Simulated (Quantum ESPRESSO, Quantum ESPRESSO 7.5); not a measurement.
## 1T-PbI2, 1 layer, stepped through biaxial strain

Aim: how the results for 1T-PbI2, 1 layer change with biaxial strain.

Calculated with Quantum ESPRESSO 7.5; plane-wave DFT, PBE, GBRV ultrasoft pseudopotentials.

This is a report of a sequence of runs, with most program output left out.

**1. The structure**

The cell holds 3 atoms: 2 I and 1 Pb. Its edges and angles: a = 4.660 Å, b = 4.660 Å, c = 16.789 Å, α = 90.0°, β = 90.0°, γ = 120.0°. It derives from PbI2. Vacuum lies along c.

Set-up: Cell and atoms are first relaxed; each strained cell is then held and the atoms relax in it. A periodic run with 15 Å of vacuum in the starting cell gives the vacuum levels, and bands follow along a path. The bands are repeated with spin-orbit coupling and fully relativistic files.

Members -2, -1, 0, 1 and 2 took the same steps and show in the table alone.

**2. Relaxing cell and ions of the reference**

What the set-up leaves free in this member is relaxed.

File ref.relax.in:

```
&control
  prefix = 'ref.relax'
  outdir = './out'
  pseudo_dir = './pseudo'
  nstep = 80
  forc_conv_thr = 0.0004
  calculation = 'vc-relax'
  etot_conv_thr = 1e-06
/
&system
  ibrav = 0
  nat = 3
  ntyp = 2
  ecutwfc = 50
  ecutrho = 250
  occupations = 'smearing'
  smearing = 'fd'
  degauss = 0.004
/
&electrons
  conv_thr = 1e-09
  mixing_beta = 0.4
  electron_maxstep = 120
  mixing_mode = 'plain'
/
&ions
/
&cell
  cell_dofree = '2Dxy'
  press_conv_thr = 0.3
/
ATOMIC_SPECIES
  I   126.9045  i_pbe_v1.uspp.F.UPF
  Pb  207.2000  pb_pbe_v1.uspp.F.UPF
CELL_PARAMETERS angstrom
  4.66000000000000 0.00000000000000 0.00000000000000
  -2.33000000000000 4.03567838163548 0.00000000000000
  0.00000000000000 0.00000000000000 16.78885438199983
ATOMIC_POSITIONS crystal
  I   0.666666666700 0.333333333300 0.446724941997
  Pb  0.000000000000 0.000000000000 0.500000000000
  I   0.333333333300 0.666666666700 0.553275058003
K_POINTS automatic
  6 6 1 0 0 0
```

On the command line:

```console
> OMP_NUM_THREADS=1 mpirun -n 4 pw.x -nk 2 -in ref.relax.in > ref.relax.out
```

It took 4.9 min on 4 MPI ranks of Arm Neoverse V1, shared host; peak memory 0.79 GiB; 19 min of CPU time.

The steps of the relaxation:

```csv
step,energy less that of the first step (eV),largest force (eV/Å),volume (Å³)
1,0.0000,4.2213,315.74
2,-1.2588,3.2603,326.95
3,-2.2254,2.4095,338.51
4,-3.1109,1.4281,354.94
5,-3.5794,0.5687,373.83
6,-3.6421,0.2749,381.38
7,-3.6512,0.1716,383.55
8,-3.6570,0.1225,383.69
9,-3.6654,0.0806,382.73
10,-3.6805,0.0281,380.04
11,-3.7053,0.0386,374.43
12,-3.7427,0.1248,363.81
13,-3.7849,0.2097,347.67
14,-3.8231,0.2508,324.15
15,-3.8406,0.1452,317.02
16,-3.8472,0.0078,315.72
17,-3.8473,0.0005,316.49
18,-3.8473,0.0000,316.47
19,-3.8473,0.0001,316.47
```

```csv
cell as run,before,after,change
a (Å),4.660,4.665,+0.1 %
b (Å),4.660,4.665,+0.1 %
```

The atoms that moved most (Å, along periodic axes as changes of fractional coordinates times the final cell, across vacuum about the mean position):

```
atom     dx     dy      dz  length
  I3  0.000  0.000   0.968   0.968
  I1  0.000  0.000  -0.968   0.968
```

The relaxed structure:

```xyz
3
Lattice="4.6655 0.0000 0.0000 -2.3327 4.0404 0.0000 0.0000 0.0000 16.7889" Properties=species:S:1:pos:R:3
I     2.3327    1.3468    6.5324
Pb    0.0000    0.0000    8.3944
I     0.0000    2.6936   10.2565
```

 The last row is no step: it is a fresh SCF in the final cell with a new plane-wave basis, -0 meV from the row before.

This step gave:

- free energy: -4021.9436 eV
- Fermi energy: -1.175 eV

**3. Relaxing the ions, -4 %**

File m0.relax.in:

```
&control
  prefix = 'm0.relax'
  outdir = './out'
  pseudo_dir = './pseudo'
  nstep = 40
  forc_conv_thr = 0.0003
  calculation = 'relax'
  tstress = .true.
/
&system
  ibrav = 0
  nat = 3
  ntyp = 2
  ecutwfc = 50
  ecutrho = 250
  occupations = 'smearing'
  smearing = 'fd'
  degauss = 0.002
/
&electrons
  conv_thr = 1e-09
  mixing_beta = 0.4
  electron_maxstep = 120
  mixing_mode = 'plain'
/
&ions
/
ATOMIC_SPECIES
  I   126.9045  i_pbe_v1.uspp.F.UPF
  Pb  207.2000  pb_pbe_v1.uspp.F.UPF
CELL_PARAMETERS angstrom
  4.47883271424000 0.00000000000000 0.00000000000000
  -2.23941635712000 3.87878291040000 0.00000000000000
  0.00000000000000 0.00000000000000 16.78885438200000
ATOMIC_POSITIONS crystal
  I   0.666666666700 0.333333333300 0.389090454900
  Pb  0.000000000000 0.000000000000 0.500000000000
  I   0.333333333300 0.666666666700 0.610909545100
K_POINTS automatic
  6 6 1 0 0 0
```

On the command line:

```console
> OMP_NUM_THREADS=1 mpirun -n 4 pw.x -nk 2 -in m0.relax.in > m0.relax.out
```

Wall time 100 s (4 MPI ranks); peak memory 0.73 GiB; 6.6 min of CPU time.

Step by step:

```csv
step,energy less that of the first step (eV),largest force (eV/Å)
1,0.0000,0.3965
2,-0.0062,0.3634
3,-0.0124,0.3272
4,-0.0205,0.2731
5,-0.0299,0.1928
6,-0.0380,0.0773
7,-0.0396,0.0026
8,-0.0397,0.0000
```

The atoms that moved most (Å):

```csv
atom,dx,dy,dz,length
I1,0.000,0.000,-0.102,0.102
I3,0.000,0.000,0.102,0.102
```

The relaxed structure:

```xyz
3
Lattice="4.4788 0.0000 0.0000 -2.2394 3.8788 0.0000 0.0000 0.0000 16.7889" Properties=species:S:1:pos:R:3
I     2.2394    1.2929    6.4303
Pb    0.0000    0.0000    8.3944
I     0.0000    2.5859   10.3585
```

The relaxation lowers the energy by 13 meV an atom.

Read from the output:

```
free energy  : -4021.9057 eV
Fermi energy : -0.3356 eV
```

**4. Ground state, -4 %**

The self-consistent run of this member.

File m0.scf.in:

```
&control
  prefix = 'm0.scf'
  outdir = './out'
  pseudo_dir = './pseudo'
  calculation = 'scf'
  tprnfor = .true.
/
&system
  ibrav = 0
  nat = 3
  ntyp = 2
  ecutwfc = 40
  ecutrho = 200
  occupations = 'smearing'
  smearing = 'fd'
  degauss = 0.002
  nbnd = 18
/
&electrons
  conv_thr = 1e-09
  mixing_beta = 0.4
  electron_maxstep = 120
  mixing_mode = 'plain'
/
ATOMIC_SPECIES
  I   126.9045  i_pbe_v1.uspp.F.UPF
  Pb  207.2000  pb_pbe_v1.uspp.F.UPF
CELL_PARAMETERS angstrom
  4.47883271424000 0.00000000000000 0.00000000000000
  -2.23941635712000 3.87878291040000 0.00000000000000
  0.00000000000000 0.00000000000000 16.78885438200000
ATOMIC_POSITIONS crystal
  I   0.666666666700 0.333333333300 0.383012229900
  Pb  0.000000000000 0.000000000000 0.500000000000
  I   0.333333333300 0.666666666700 0.616987770100
K_POINTS automatic
  6 6 1 0 0 0
```

On the command line:

```console
> OMP_NUM_THREADS=1 mpirun -n 4 pw.x -nk 2 -in m0.scf.in > m0.scf.out
```

Wall time 12 s (4 MPI ranks); peak memory 0.56 GiB; 47 s of CPU time.

This step gave:

```
free energy                          : -4021.9008 eV
Fermi energy                         : -0.3338 eV
valence top, on the run's zero       : -1.992 eV
conduction bottom, on the run's zero : 0.7010 eV
gap by band count                    : 2.693 eV
```

**5. Electrostatic potential, -4 %**

plot_num = 11 writes the bare and Hartree potential, from which vacuum levels or, in a crystal, the mean potential are read.

File m0.pot.in:

```
&inputpp
  prefix = 'm0.scf'
  outdir = './out'
  filplot = 'm0.pot.dat'
  plot_num = 11
/
```

On the command line:

```console
> OMP_NUM_THREADS=1 mpirun -n 4 pp.x -in m0.pot.in > m0.pot.out
```

The job ended after 1.1 s (4 MPI ranks; peak memory 0.11 GiB).

Numbers from this step:

```
slope of the potential below                                          : -1.76e-4 eV/Å
lower vacuum line continued to the bottom atoms, over the valence top : 6.287 eV
vacuum level at the lower face over the valence top of the mesh       : 6.288 eV
```

Electrostatic potential energy of an electron; zero at the highest filled level of the SCF mesh. Table of potential energy, planar mean by z:

| z (Å) | potential energy, planar mean (eV) |
| --- | --- |
| 0 | 6.29 |
| 1 | 6.29 |
| 2 | 6.29 |
| 3 | 6.29 |
| 4 | 6.25 |
| 5 | 5.62 |
| 6 | -4.25 |
| 7 | -3.35 |
| 8 | -5.25 |
| 9 | -2.83 |
| 10 | -6.09 |
| 11 | -0.774 |
| 12 | 5.93 |
| 13 | 6.27 |
| 14 | 6.29 |
| 15 | 6.29 |
| 16 | 6.29 |

**6. Band structure, -4 %**

Bands along a path place the edges.

m0.bands.in, as its differences from the input of step 4:

```diff
@@ -1,7 +1,6 @@
 &control
-  prefix = 'm0.scf'
+  prefix = 'm0.bands'
   outdir = './out'
   pseudo_dir = './pseudo'
-  calculation = 'scf'
-  tprnfor = .true.
+  calculation = 'bands'
 /
@@ -16,6 +15,6 @@
   degauss = 0.002
-  nbnd = 18
+  nbnd = 20
 /
 &electrons
-  conv_thr = 1e-09
+  conv_thr = 1e-07
   mixing_beta = 0.4
@@ -35,3 +34,7 @@
   I   0.333333333300 0.666666666700 0.616987770100
-K_POINTS automatic
-  6 6 1 0 0 0
+K_POINTS crystal_b
+4
+  0.0000000000 0.0000000000 0.0000000000 12
+  0.5000000000 0.0000000000 0.0000000000 12
+  0.3333333333 0.3333333333 0.0000000000 12
+  0.0000000000 0.0000000000 0.0000000000 1
```

On the command line:

```console
> cp -r out/m0.scf.save out/m0.bands.save
> cp out/m0.scf.xml out/m0.bands.xml
> OMP_NUM_THREADS=1 mpirun -n 4 pw.x -nk 4 -in m0.bands.in > m0.bands.out
```

Elapsed: 40 s, on 4 MPI ranks; peak memory 0.38 GiB; 2.7 min of CPU time.

Read from the output:

| Item | Value |
| --- | --- |
| valence top, on the run's zero | -1.974 eV |
| conduction bottom, on the run's zero | 0.7012 eV |
| gap by band count | 2.675 eV |

Band numbers count within the set of bands kept for display. The electronic bands at the labelled points (eV, zero at the highest filled level of the SCF mesh; v1 is the highest filled band, c1 the lowest empty one):

```csv
point,v4,v3,v2,v1,c1,c2,c3,c4
Γ,-0.68,-0.46,-0.46,-0.34,2.69,3.57,3.57,5.45
halfway,-1.19,-1.06,-0.53,-0.15,3.14,3.88,3.98,6.07
M,-1.55,-1.06,-0.67,-0.65,3.20,3.96,3.98,5.57
halfway,-1.98,-1.01,-0.97,-0.34,3.55,3.76,4.18,6.17
K,-2.27,-1.04,-1.04,-0.29,3.66,3.66,4.50,7.37
halfway,-1.36,-0.96,-0.80,-0.06,3.55,3.57,4.06,6.34
Γ,-0.68,-0.46,-0.46,-0.34,2.69,3.57,3.57,5.45
```

Along this path the valence top lies between K and Γ and the conduction bottom at Γ.

**7. SCF with pw.x, -4 %**

Level of this step: plane-wave DFT, PBE, PseudoDojo fully relativistic norm-conserving pseudopotentials (Quantum ESPRESSO 7.5).

m0.soc.in, as its differences from the input of step 4:

```diff
@@ -1,3 +1,3 @@
 &control
-  prefix = 'm0.scf'
+  prefix = 'm0.soc'
   outdir = './out'
@@ -11,4 +11,4 @@
   ntyp = 2
-  ecutwfc = 40
-  ecutrho = 200
+  ecutwfc = 62
+  ecutrho = 248
   occupations = 'smearing'
@@ -16,6 +16,8 @@
   degauss = 0.002
-  nbnd = 18
+  noncolin = .true.
+  lspinorb = .true.
+  nbnd = 34
 /
 &electrons
-  conv_thr = 1e-09
+  conv_thr = 1e-07
   mixing_beta = 0.4
@@ -25,4 +27,4 @@
 ATOMIC_SPECIES
-  I   126.9045  i_pbe_v1.uspp.F.UPF
-  Pb  207.2000  pb_pbe_v1.uspp.F.UPF
+  I   126.9045  I.dojo-fr-pbe-0.4-standard.upf
+  Pb  207.2000  Pb.dojo-fr-pbe-0.4-standard.upf
 CELL_PARAMETERS angstrom
```

On the command line:

```console
> OMP_NUM_THREADS=1 mpirun -n 4 pw.x -nk 2 -in m0.soc.in > m0.soc.out
```

It took 47 s on 4 MPI ranks; peak memory 0.89 GiB.

This step gave:

```
free energy                          : -2617.6036 eV
Fermi energy                         : -0.5401 eV
valence top, on the run's zero       : -1.814 eV
conduction bottom, on the run's zero : 0.05142 eV
gap by band count                    : 1.865 eV
```

**8. Band structure, -4 %**

File m0.soc.bands.in:

```
&control
  prefix = 'm0.soc.bands'
  outdir = './out'
  pseudo_dir = './pseudo'
  calculation = 'bands'
/
&system
  ibrav = 0
  nat = 3
  ntyp = 2
  ecutwfc = 62
  ecutrho = 248
  occupations = 'smearing'
  smearing = 'fd'
  degauss = 0.002
  noncolin = .true.
  lspinorb = .true.
  nbnd = 34
/
&electrons
  conv_thr = 1e-07
  mixing_beta = 0.4
  electron_maxstep = 120
  mixing_mode = 'plain'
/
ATOMIC_SPECIES
  I   126.9045  I.dojo-fr-pbe-0.4-standard.upf
  Pb  207.2000  Pb.dojo-fr-pbe-0.4-standard.upf
CELL_PARAMETERS angstrom
  4.47883271424000 0.00000000000000 0.00000000000000
  -2.23941635712000 3.87878291040000 0.00000000000000
  0.00000000000000 0.00000000000000 16.78885438200000
ATOMIC_POSITIONS crystal
  I   0.666666666700 0.333333333300 0.383012229900
  Pb  0.000000000000 0.000000000000 0.500000000000
  I   0.333333333300 0.666666666700 0.616987770100
K_POINTS crystal_b
4
  0.0000000000 0.0000000000 0.0000000000 10
  0.5000000000 0.0000000000 0.0000000000 10
  0.3333333333 0.3333333333 0.0000000000 10
  0.0000000000 0.0000000000 0.0000000000 1
```

On the command line:

```console
> cp -r out/m0.soc.save out/m0.soc.bands.save
> cp out/m0.soc.xml out/m0.soc.bands.xml
> OMP_NUM_THREADS=1 mpirun -n 4 pw.x -nk 4 -in m0.soc.bands.in > m0.soc.bands.out
```

Elapsed: 1.8 min, on 4 MPI ranks; peak memory 0.9 GiB; 7.1 min of CPU time.

Read from the output:

- valence top, on the run's zero: -1.808 eV
- conduction bottom, on the run's zero: 0.05162 eV
- gap by band count: 1.860 eV

Band numbers count within the set of bands kept for display. Electronic bands along the path, in eV, zero at the highest filled level of the SCF mesh; v1 is the highest filled band, c1 the lowest empty one:

| point | v4 | v3 | v2 | v1 | c1 | c2 | c3 | c4 |
| --- | --- | --- | --- | --- | --- | --- | --- | --- |
| Γ | -0.27 | -0.27 | -0.22 | -0.22 | 1.87 | 1.87 | 3.34 | 3.34 |
| halfway | -0.62 | -0.62 | -0.14 | -0.14 | 2.49 | 2.49 | 3.74 | 3.74 |
| M | -0.75 | -0.75 | -0.50 | -0.50 | 2.65 | 2.65 | 3.74 | 3.74 |
| halfway | -0.90 | -0.90 | -0.39 | -0.39 | 2.87 | 2.87 | 3.81 | 3.81 |
| K | -1.11 | -1.11 | -0.34 | -0.34 | 2.96 | 2.96 | 3.83 | 3.83 |
| halfway | -0.78 | -0.78 | -0.11 | -0.11 | 2.67 | 2.67 | 3.79 | 3.79 |
| Γ | -0.27 | -0.27 | -0.22 | -0.22 | 1.87 | 1.87 | 3.34 | 3.34 |

Along this path the valence top lies between Γ and M and the conduction bottom at Γ.

**9. Relaxing the ions, -3 %**

Level of this step: plane-wave DFT, PBE, GBRV ultrasoft pseudopotentials (Quantum ESPRESSO 7.5).

File m1.relax.in:

```
&control
  prefix = 'm1.relax'
  outdir = './out'
  pseudo_dir = './pseudo'
  nstep = 40
  forc_conv_thr = 0.0003
  calculation = 'relax'
  tstress = .true.
/
&system
  ibrav = 0
  nat = 3
  ntyp = 2
  ecutwfc = 50
  ecutrho = 250
  occupations = 'smearing'
  smearing = 'fd'
  degauss = 0.002
/
&electrons
  conv_thr = 1e-09
  mixing_beta = 0.4
  electron_maxstep = 120
  mixing_mode = 'plain'
/
&ions
/
ATOMIC_SPECIES
  I   126.9045  i_pbe_v1.uspp.F.UPF
  Pb  207.2000  pb_pbe_v1.uspp.F.UPF
CELL_PARAMETERS angstrom
  4.52548722168000 0.00000000000000 0.00000000000000
  -2.26274361084000 3.91918689905000 0.00000000000000
  0.00000000000000 0.00000000000000 16.78885438200000
ATOMIC_POSITIONS crystal
  I   0.666666666700 0.333333333300 0.389090454900
  Pb  0.000000000000 0.000000000000 0.500000000000
  I   0.333333333300 0.666666666700 0.610909545100
K_POINTS automatic
  6 6 1 0 0 0
```

On the command line:

```console
> OMP_NUM_THREADS=1 mpirun -n 4 pw.x -nk 2 -in m1.relax.in > m1.relax.out
```

It took 91 s on 4 MPI ranks; peak memory 0.74 GiB; 6.1 min of CPU time.

Relaxation path:

```
step  energy less that of the first step (eV)  largest force (eV/Å)
   1                                   0.0000                0.2856
   2                                  -0.0032                0.2630
   3                                  -0.0065                0.2385
   4                                  -0.0107                0.2014
   5                                  -0.0158                0.1462
   6                                  -0.0204                0.0649
   7                                  -0.0216                0.0024
```

The atoms that moved most (Å):

```
atom     dx     dy      dz  length
  I1  0.000  0.000  -0.076   0.076
  I3  0.000  0.000   0.076   0.076
```

The relaxed structure:

```cif
data_structure
_symmetry_space_group_name_H-M 'P 1'
_symmetry_Int_Tables_number 1
_cell_length_a 4.5255
_cell_length_b 4.5255
_cell_length_c 16.7889
_cell_angle_alpha 90.000
_cell_angle_beta 90.000
_cell_angle_gamma 120.000
_cell_volume 297.77
loop_
_atom_site_label
_atom_site_type_symbol
_atom_site_fract_x
_atom_site_fract_y
_atom_site_fract_z
_atom_site_occupancy
I1 I 0.66667 0.33333 0.38457 1
Pb2 Pb 0.00000 0.00000 0.50000 1
I3 I 0.33333 0.66667 0.61543 1
```

The relaxation lowers the energy by 7 meV an atom.

Read from the output:

| Property | Result |
| --- | --- |
| free energy | -4021.9224 eV |
| Fermi energy | -0.4938 eV |

**10. SCF with pw.x, -3 %**

File m1.scf.in:

```
&control
  prefix = 'm1.scf'
  outdir = './out'
  pseudo_dir = './pseudo'
  calculation = 'scf'
  tprnfor = .true.
/
&system
  ibrav = 0
  nat = 3
  ntyp = 2
  ecutwfc = 40
  ecutrho = 200
  occupations = 'smearing'
  smearing = 'fd'
  degauss = 0.002
  nbnd = 18
/
&electrons
  conv_thr = 1e-09
  mixing_beta = 0.4
  electron_maxstep = 120
  mixing_mode = 'plain'
/
ATOMIC_SPECIES
  I   126.9045  i_pbe_v1.uspp.F.UPF
  Pb  207.2000  pb_pbe_v1.uspp.F.UPF
CELL_PARAMETERS angstrom
  4.52548722168000 0.00000000000000 0.00000000000000
  -2.26274361084000 3.91918689905000 0.00000000000000
  0.00000000000000 0.00000000000000 16.78885438200000
ATOMIC_POSITIONS crystal
  I   0.666666666700 0.333333333300 0.384572930300
  Pb  0.000000000000 0.000000000000 0.500000000000
  I   0.333333333300 0.666666666700 0.615427069700
K_POINTS automatic
  6 6 1 0 0 0
```

On the command line:

```console
> OMP_NUM_THREADS=1 mpirun -n 4 pw.x -nk 2 -in m1.scf.in > m1.scf.out
```

Run time: 12 s. Hardware: 4 MPI ranks; peak memory 0.33 GiB.

Read from the output:

- free energy: -4021.9175 eV
- Fermi energy: -0.4929 eV
- valence top, on the run's zero: -2.126 eV
- conduction bottom, on the run's zero: 0.5226 eV
- gap by band count: 2.649 eV

**11. Self-consistent run, -3 %**

Level of this step: plane-wave DFT, PBE, PseudoDojo fully relativistic norm-conserving pseudopotentials (Quantum ESPRESSO 7.5).

m1.soc.in, as its differences from the input of step 10:

```diff
@@ -1,3 +1,3 @@
 &control
-  prefix = 'm1.scf'
+  prefix = 'm1.soc'
   outdir = './out'
@@ -11,4 +11,4 @@
   ntyp = 2
-  ecutwfc = 40
-  ecutrho = 200
+  ecutwfc = 62
+  ecutrho = 248
   occupations = 'smearing'
@@ -16,6 +16,8 @@
   degauss = 0.002
-  nbnd = 18
+  noncolin = .true.
+  lspinorb = .true.
+  nbnd = 34
 /
 &electrons
-  conv_thr = 1e-09
+  conv_thr = 1e-07
   mixing_beta = 0.4
@@ -25,4 +27,4 @@
 ATOMIC_SPECIES
-  I   126.9045  i_pbe_v1.uspp.F.UPF
-  Pb  207.2000  pb_pbe_v1.uspp.F.UPF
+  I   126.9045  I.dojo-fr-pbe-0.4-standard.upf
+  Pb  207.2000  Pb.dojo-fr-pbe-0.4-standard.upf
 CELL_PARAMETERS angstrom
```

On the command line:

```console
> OMP_NUM_THREADS=1 mpirun -n 4 pw.x -nk 2 -in m1.soc.in > m1.soc.out
```

Elapsed: 48 s, on 4 MPI ranks; peak memory 0.9 GiB.

Numbers from this step:

```
free energy                          : -2617.6185 eV
Fermi energy                         : -1.344 eV
valence top, on the run's zero       : -1.947 eV
conduction bottom, on the run's zero : -0.1116 eV
gap by band count                    : 1.835 eV
```

**12. Relaxation with pw.x, 3 %**

Level of this step: plane-wave DFT, PBE, GBRV ultrasoft pseudopotentials (Quantum ESPRESSO 7.5).

File m7.relax.in:

```
&control
  prefix = 'm7.relax'
  outdir = './out'
  pseudo_dir = './pseudo'
  nstep = 40
  forc_conv_thr = 0.0003
  calculation = 'relax'
  tstress = .true.
/
&system
  ibrav = 0
  nat = 3
  ntyp = 2
  ecutwfc = 50
  ecutrho = 250
  occupations = 'smearing'
  smearing = 'fd'
  degauss = 0.002
/
&electrons
  conv_thr = 1e-09
  mixing_beta = 0.4
  electron_maxstep = 120
  mixing_mode = 'plain'
/
&ions
/
ATOMIC_SPECIES
  I   126.9045  i_pbe_v1.uspp.F.UPF
  Pb  207.2000  pb_pbe_v1.uspp.F.UPF
CELL_PARAMETERS angstrom
  4.80541426632000 0.00000000000000 0.00000000000000
  -2.40270713316000 4.16161083095000 0.00000000000000
  0.00000000000000 0.00000000000000 16.78885438200000
ATOMIC_POSITIONS crystal
  I   0.666666666700 0.333333333300 0.389090454900
  Pb  0.000000000000 0.000000000000 0.500000000000
  I   0.333333333300 0.666666666700 0.610909545100
K_POINTS automatic
  6 6 1 0 0 0
```

On the command line:

```console
> OMP_NUM_THREADS=1 mpirun -n 4 pw.x -nk 2 -in m7.relax.in > m7.relax.out
```

It took 2.2 min on 4 MPI ranks; peak memory 0.79 GiB.

The steps of the relaxation:

```
step  energy less that of the first step (eV)  largest force (eV/Å)
   1                                   0.0000                0.2241
   2                                  -0.0020                0.2118
   3                                  -0.0041                0.1983
   4                                  -0.0070                0.1778
   5                                  -0.0107                0.1465
   6                                  -0.0149                0.0980
   7                                  -0.0180                0.0235
   8                                  -0.0182                0.0003
```

The atoms that moved most (Å):

| atom | dx | dy | dz | length |
| --- | --- | --- | --- | --- |
| I3 | 0.000 | 0.000 | -0.080 | 0.080 |
| I1 | 0.000 | 0.000 | 0.080 | 0.080 |

Final coordinates:

```xyz
3
Lattice="4.8054 0.0000 0.0000 -2.4027 4.1616 0.0000 0.0000 0.0000 16.7889" Properties=species:S:1:pos:R:3
I     2.4027    1.3872    6.6120
Pb    0.0000    0.0000    8.3944
I     0.0000    2.7744   10.1769
```

The relaxation lowers the energy by 6 meV an atom.

Read from the output:

| Property | Result |
| --- | --- |
| free energy | -4021.9265 eV |
| Fermi energy | -1.322 eV |

[end of part 1 of 2]

[Logs are printed without paths, hosts, clocks, repeated set-up lines and the standing remarks that a program may print on its own settings, such as how far it seeks lower states.]

[Hosts, paths, dates, database ids (printed as entryN), source tags and the programs' standing remarks are cut or masked in the printed files.]

[Maps of the electrostatic potential energy from the unnamed code leave out the sawtooth potential of an applied field or a dipole correction, so their vacuum need not be flat; planar profiles and work functions include it.]
